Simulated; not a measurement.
# Gate voltage at the highest density: 1T-SiSe2 bilayer, AA

A layer charged from two gates alike needs a voltage that grows with the carrier density; the slope is e over the total capacitance.

Set-up. Plane waves with PAW datasets (the program's set soft_2), LDA; isolated slab, charged sheets 5 Å from the outer atoms behind model barriers, atoms held, Fermi-Dirac smearing of 0.05 eV. The voltage is that of the gates (their mean) against the layer's Fermi level, from the uncharged case, which has a gap of 0.30 eV.

| run | added electrons (10¹³ per cm²) | gate voltage (V) |
| --- | --- | --- |
| run 1 | 1.00 | 0.45 |
| run 2 | 3.00 | 1.23 |
| run 3 | 10.00 | ? |

**Question.** What value belongs in the row marked “?”, and how far can the other rows tell?

Two rows fix a line: slope = (1.23 − 0.45) / (3.00 − 1.00) = 0.3900, intercept 0.0600. The capacitance is 1.602/0.3900 = 4.11 µF/cm², against 3.54 µF/cm² for plates 5 Å apart in vacuum on both sides; it is the larger, as where the added charge has its centre outside the outer atoms (not examined here). The line misses the origin, so the series is curved at low densities. At 10.00 it gives 0.3900 × 10.00 + 0.0600 = 3.96 V, beyond the rows fitted. Rounding of the rows alone allows about ±0.040 V there; two rows can't show whether the line holds.

The run itself gives 3.77 V: a miss of −0.19 V, or 5.0 % of the value. The capacitance rises towards the highest density.

Caveats: The gates are model sheets, not atoms, and low densities sample few k-points.

Measured cost of this study's runs, whether or not they are used above (LDA, SiSe2, 6 atoms, cutoff 420 eV), all on 4 threads of Arm Neoverse V1, shared host:

| run | charge | k-mesh | wall time |
| --- | --- | --- | --- |
| cell relaxation | 0 | 12×12×1 | 75 s |
| SCF, bands and DOS | 0 | 36×36×1 | 2.1 min |
| SCF | -0.010262 | 36×36×1 | 2 min |
| SCF | +0.010262 | 36×36×1 | 2.1 min |
| SCF | -0.030786 | 36×36×1 | 2 min |
| SCF | +0.030786 | 36×36×1 | 2.1 min |
| SCF, bands and DOS | -0.10262 | 36×36×1 | 2.1 min |
| SCF, bands and DOS | +0.10262 | 36×36×1 | 2.3 min |
| relaxation of atoms | +0.10262 | 18×18×1 | 89 s |
| relaxation of atoms | -0.10262 | 18×18×1 | 69 s |
